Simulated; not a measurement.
Computed results, one entry a study.

### The 3-layer antimonene (AB) between two gates

The cell holds 6 atoms: 6 Sb. Its edges and angles: a = 4.146 Å, b = 4.146 Å, c = 51.914 Å, α = 90.0°, β = 90.0°, γ = 120.0°. Regions: layer 1: antimonene, 2 atoms (2 Sb); layer 2: antimonene, 2 atoms (2 Sb); layer 3: antimonene, 2 atoms (2 Sb). Vacuum lies along c.

```yaml
method: plane-wave DFT, PBE-D3(BJ), built-in PAW (and 1 further level or step)
program: unnamed code
settings_of_one_run: cutoff 420 eV, 42×42×1 k-mesh, Fermi-Dirac occupations, smearing width 0.02585 eV, 3 layers, stack 3-layer antimonene (AB), gates two, opposite, displacement field 0, PAW set soft 2, distance from the layer to a gate 5 Å
cost: 9 runs, 61 min in all on 4 threads of Arm Neoverse V1, shared host (the runs of this entry)
notes: The program’s warnings: xc potential rough in thin density. Spin-orbit coupling is left out, which matters for the bands of elements this heavy.
gap_with_uncharged_gates: none
electrostatic_distance_between_the_gates: 7.74 Å
geometric_distance_between_the_gates: 20.9 Å
gap_at_3p62_v_nm: none
```

The stack has no gap, with or without a field of 3.6 V/nm. The layers screen the field: the voltage is that of a vacuum gap 13.2 Å narrower than the real distance.

[Logs are printed without paths, hosts, clocks, repeated set-up lines and the standing remarks that a program may print on its own settings, such as how far it seeks lower states.]

[Hosts, paths, dates, database ids (printed as entryN), source tags and the programs' standing remarks are cut or masked in the printed files.]

[Maps of the electrostatic potential energy from the program leave out the sawtooth potential of an applied field or a dipole correction, so their vacuum need not be flat; planar profiles and work functions include it.]
